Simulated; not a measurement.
# (TiC)1(HfN)2 [001] superlattice, started as rocksalt type: phonon inputs changed, part 2 of 2

Aim: a phonon run on (TiC)1(HfN)2 [001] superlattice, started as rocksalt type at the usual settings, then tests of other inputs against it.

DFT PBEsol, scalar-relativistic, plane waves, PAW.

So far. Step 2 (Linear response at the zone centre): Before it was imposed, the acoustic sum rule was missed by 6.0e-5 eV/Å². Small misses are needed for a sound result but don't prove that mesh and cutoff are converged. The lowest optical mode is real, 125 cm⁻¹.

The structure was built from a prototype and need not be the compound's stable phase.

## 4. Test: response accuracy low

The change under test: response accuracy low. The key sets when the response loops end. Against the base run the input also has a 2×2×2 q mesh.

input.yaml reads:

```yaml
crystal:
  lattice:
    - [2.2123622775, 2.2123622775, 0.0]
    - [-2.2123622775, 2.2123622775, 0.0]
    - [2.2123622775, 0.0, 6.7718568458]
  atoms:
    - { symbol: C, position: [0.5, 0.5, 0.0] }
    - { symbol: Hf, position: [0.339366955, 0.660633045, 0.32126609] }
    - { symbol: Hf, position: [0.660633045, 0.339366955, 0.67873391] }
    - { symbol: "N", position: [0.8333165045, 0.1666834955, 0.333366991] }
    - { symbol: "N", position: [0.1666834955, 0.8333165045, 0.666633009] }
    - { symbol: Ti, position: [0.0, 0.0, 0.0] }
kpoints:
  mp_grid: { grid: [12, 12, 12] }
hamiltonian:
  xc: pbesol
scf:
  occupations: { method: methfessel_paxton, width: 0.2 }
output:
  eigenvalues: true
phonons:
  method: dfpt
  qmesh: [2, 2, 2]
  temperatures: { t_max: 1000, t_step: 50 }
  qpath:
    path:
      - [[0.0, 0.0, 0.0], [0.5, 0.5, 0.0], [0.5, 0.5, 0.25], [0.5, 0.0, 0.5], [0.0, 0.0, 0.0], [0.0, 0.0, 0.5], [0.47331686, 0.0, 0.73665843]]
      - [[0.52668314, 0.0, 0.26334157], [0.0, 0.0, 0.0]]
      - [[0.5, 0.5, 0.0], [0.52668314, 0.47331686, 0.02668314]]
      - [[0.47331686, 0.47331686, 0.5], [0.0, 0.0, 0.5]]
    npoints: 10
  response_accuracy: low
```

Command:

```sh
dft run input.yaml --threads 8 --pin off --max-ram 14336MiB --backend cpu --events-out ev --progress --plain --runs-dir out
```

Numbers of over 12 decimals in the logs are rounded to 6 here.

What it wrote:

```text
Warning: phonons: the dynamical matrix that this run interpolates holds no multipole term above the dipole-dipole one, and a site of this crystal is no centre of inversion, so its interpolated transverse optical and acoustic branches and sound speeds can stay off near Gamma, and the density of states and the thermodynamics with them. What a run solves at a wave vector of phonons.qpoints, Gamma apart, where the deck admits one, is free of this, and under fd what a larger phonons.supercell samples
Warning: crystal.symmetry: narrowed to the stabiliser of the run's FFT grids — unitary ops 16 → 4. A phonons.method: dfpt run fills in the rows of the dynamical matrix that it does not solve by its symmetry operations, which is exact only for operations that map its FFT grids onto themselves: filled in by any other, the frequencies could depend on the order in which like atoms are typed, or, by more than the grids' own error, on where the crystal sits among the grids' points. Excluded: 12 operations. The run can therefore solve more perturbations, solve them on more k-points, or both, and cost more. [rest of the remark cut]
Engine: dft, aarch64-unknown-linux-gnu
Pseudopotentials: kind: paw
Pseudopotential: C, paw, valence charge 4, recommended cutoff 420 eV (normal), C.paw
Pseudopotential: Hf, paw, valence charge 26, recommended cutoff 420 eV (normal), Hf.paw
Pseudopotential: N, paw, valence charge 5, recommended cutoff 420 eV (normal), N.paw
Pseudopotential: Ti, paw, valence charge 12, recommended cutoff 420 eV (normal), Ti.paw
Functional definition: PBEsol
  exchange = pbesol_x
  correlation = pbesol_c
Crystal: 6 atoms, lattice volume = 66.290 Å³
Basis set: ecut = 420 eV, 1291 PW (Γ), exchange–correlation on 48×48×96 points (8 copies of the dense FFT grid, shifted against one another)
Bands: 47, of which v1, the nominal top of the filled ones, is band 39 counted from 1 (38 counted from 0)
Symmetry: 16 space group operations
k-points: 476 of 1728 (irreducible under 4 space group operations)
Non-local potential: C, projectors of the file, l = 0: 2, l = 1: 2, l = 2: 1
Non-local potential: Hf, projectors of the file, l = 0: 3, l = 1: 2, l = 2: 2, l = 3: 3
Non-local potential: N, projectors of the file, l = 0: 2, l = 1: 2, l = 2: 1
Non-local potential: Ti, projectors of the file, l = 0: 3, l = 1: 2, l = 2: 3, l = 3: 1
PAW form: soft (Blöchl's): semilocal exchange-correlation on the pseudo side does not see the compensation charge
PAW frozen core: C, regenerated for the run's functional, and the local potential with it (the file was generated under x = pbe(κ = 0.804, μ = 0.219515), c = pbe(β = 0.066725))
PAW frozen core: Hf, regenerated for the run's functional, and the local potential with it (the file was generated under x = pbe(κ = 0.804, μ = 0.219515), c = pbe(β = 0.066725))
[...]
preconditioner: auto → Kerker (q_TF=auto, 2.803 Å⁻¹)  [metal: Δε(μ)=0.026 eV  Ē_g=17.568 eV  σ=0.200 eV  W_gap=0.11  n_scr=22 (ndim 8)  ℏωp=38.7 eV  f_vac=0.000  D(μ)=1.52/eV (n_scr^D=4)]
SCF iter   2: F=—  HF=-34683.221377 eV  |F-HF|=—  |Δ(HF+E_count)|=   2.18e-2  S|Δr|=    0.00e0  Δρ=5.28e-3  dr2=2.06e-2  ethr=1.26e-4  ⟨swp⟩=1.9  Hψ=27344  notcnv=0
SCF iter   3: F=—  HF=-34683.216268 eV  |F-HF|=—  |Δ(HF+E_count)|=   5.11e-3  S|Δr|=    0.00e0  Δρ=9.52e-4  dr2=6.87e-4  ethr=2.65e-5  ⟨swp⟩=2.0  Hψ=34301  notcnv=0
SCF iter   4: F=—  HF=-34683.216248 eV  |F-HF|=—  |Δ(HF+E_count)|=   2.06e-5  S|Δr|=    0.00e0  Δρ=3.81e-4  dr2=1.84e-4  ethr=8.81e-7  ⟨swp⟩=2.1  Hψ=37160  notcnv=0
SCF iter   5: F=—  HF=-34683.216097 eV  |F-HF|=—  |Δ(HF+E_count)|=   1.50e-4  S|Δr|=    0.00e0  Δρ=1.69e-4  dr2=7.22e-5  ethr=2.36e-7  ⟨swp⟩=2.0  Hψ=40010  notcnv=0
SCF iter   6: F=—  HF=-34683.216090 eV  |F-HF|=—  |Δ(HF+E_count)|=   7.64e-6  S|Δr|=    0.00e0  Δρ=5.20e-5  dr2=6.25e-6  ethr=9.25e-8  ⟨swp⟩=2.0  Hψ=25950  notcnv=0
SCF iter   7: F=—  HF=-34683.216089 eV  |F-HF|=—  |Δ(HF+E_count)|=   3.59e-7  S|Δr|=    0.00e0  Δρ=1.75e-5  dr2=7.65e-7  ethr=8.01e-9  ⟨swp⟩=2.0  Hψ=26308  notcnv=0
SCF iter   8: F=—  HF=-34683.216089 eV  |F-HF|=—  |Δ(HF+E_count)|=   1.44e-7  S|Δr|=    0.00e0  Δρ=4.61e-6  dr2=3.16e-8  ethr=9.81e-10  ⟨swp⟩=2.2  Hψ=33690  notcnv=0
SCF iter   9: F=—  HF=-34683.216089 eV  |F-HF|=—  |Δ(HF+E_count)|=   2.76e-9  S|Δr|=    0.00e0  Δρ=1.56e-6  dr2=3.04e-9  ethr=4.06e-11  ⟨swp⟩=2.2  Hψ=35812  notcnv=0
SCF iter  10: F=—  HF=-34683.216089 eV  |F-HF|=—  |Δ(HF+E_count)|=  7.49e-10  S|Δr|=    0.00e0  Δρ=3.62e-7  dr2=1.12e-10  ethr=3.89e-12  ⟨swp⟩=2.0  Hψ=36312  notcnv=0
SCF iter  11: F=—  HF=-34683.216089 eV  |F-HF|=—  |Δ(HF+E_count)|=  7.28e-12  S|Δr|=    0.00e0  Δρ=1.12e-7  dr2=8.07e-12  ethr=1.00e-12  ⟨swp⟩=9.5  Hψ=129622  notcnv=0
SCF iter  12: F=-34683.216089 eV  HF=-34683.216089 eV  |F-HF|=7.28e-12  |Δ(HF+E_count)|=  2.18e-11  S|Δr|=    0.00e0  Δρ=4.41e-8  dr2=1.53e-12  ethr=1.00e-12  ⟨swp⟩=5.9  Hψ=103873  notcnv=0
SCF 1 converged in 12 iterations: F = -34683.216089 eV  dr2 = 1.53e-12
[...]
Symmetry: 4 space group operations
k-points: 476 of 1728
[...]
eigensolver tolerance schedule: the retry pair's looser diagonalisation over-reported the residual by 156516.10 of it (diagonalisation noise at an unbounded share of the residual, at the tolerance the schedule requests for it); recorded, not acted on — ethr = c·dr2/N_el stays at c = 1.0e-1
[...]
SCF 2 converged in 5 iterations: F = -34683.216089 eV  dr2 = 4.43e-12
phonons: the bands overlap, so this run is a metal and interpolates without the dipole-dipole term. If the crystal is really an insulator or semiconductor, its LO-TO splitting is missing
NSCF: frozen V_eff on 163 k-points
NSCF: frozen V_eff on 476 k-points
DFPT response loops at q = (0, 0, 0) (fractional): preconditioner auto → Kerker (q_TF=auto, 2.803 Å⁻¹) (partly filled bands, converged f_vac=0.000); β = 1.00, the filter's whole step (`scf.mixing.beta` (0.50) is not read by the response loops under this deck's `scf.mixing.preconditioner`; to damp them name `kerker` or `kerker_dos`, under which they read `scf.mixing.beta`, and type it under 1.00, their step now; both keys bind the ground state too); Broyden in place of MSR1
NSCF: frozen V_eff on 952 k-points
DFPT response loops at q = (0, 0, -0.5) (fractional): mixed as the last ones told, above
```

It took 7.3 min on 8 threads of Arm Neoverse V1, shared host; peak memory 4.2 GiB.

The run was cut off at the time limit after its SCF cycle had converged; no result of it is taken.

The program's message: “Warning: render”

## 5. Summary of results

```yaml
highest_optical_mode_at_the_zone_centre_no_lo_to_term_base: 688 cm⁻¹
lowest_optical_zone_centre_mode_base: 125 cm⁻¹
```

With a larger cell the run was stopped at its time limit after 436 s, which says nothing on the setting. With response accuracy low the run was stopped at its time limit after 435 s, which says nothing on the setting. With no gap, or one that is small against the smearing, the frequencies hang on the k mesh and the smearing, most of all near Kohn anomalies. Spin-orbit coupling is left out, which can matter for the heavy elements here. The starting cell was built on a prototype and not taken from a measurement, so the phase need not exist. These are harmonic frequencies at zero temperature: anharmonic shifts, linewidths and thermal expansion are left out.

[Logs are printed without paths, hosts, clocks, repeated set-up lines and the standing remarks that a program may print on its own settings, such as how far it seeks lower states.]

[Hosts, paths, dates, database ids (printed as entryN), source tags and the programs' standing remarks are cut or masked in the printed files.]
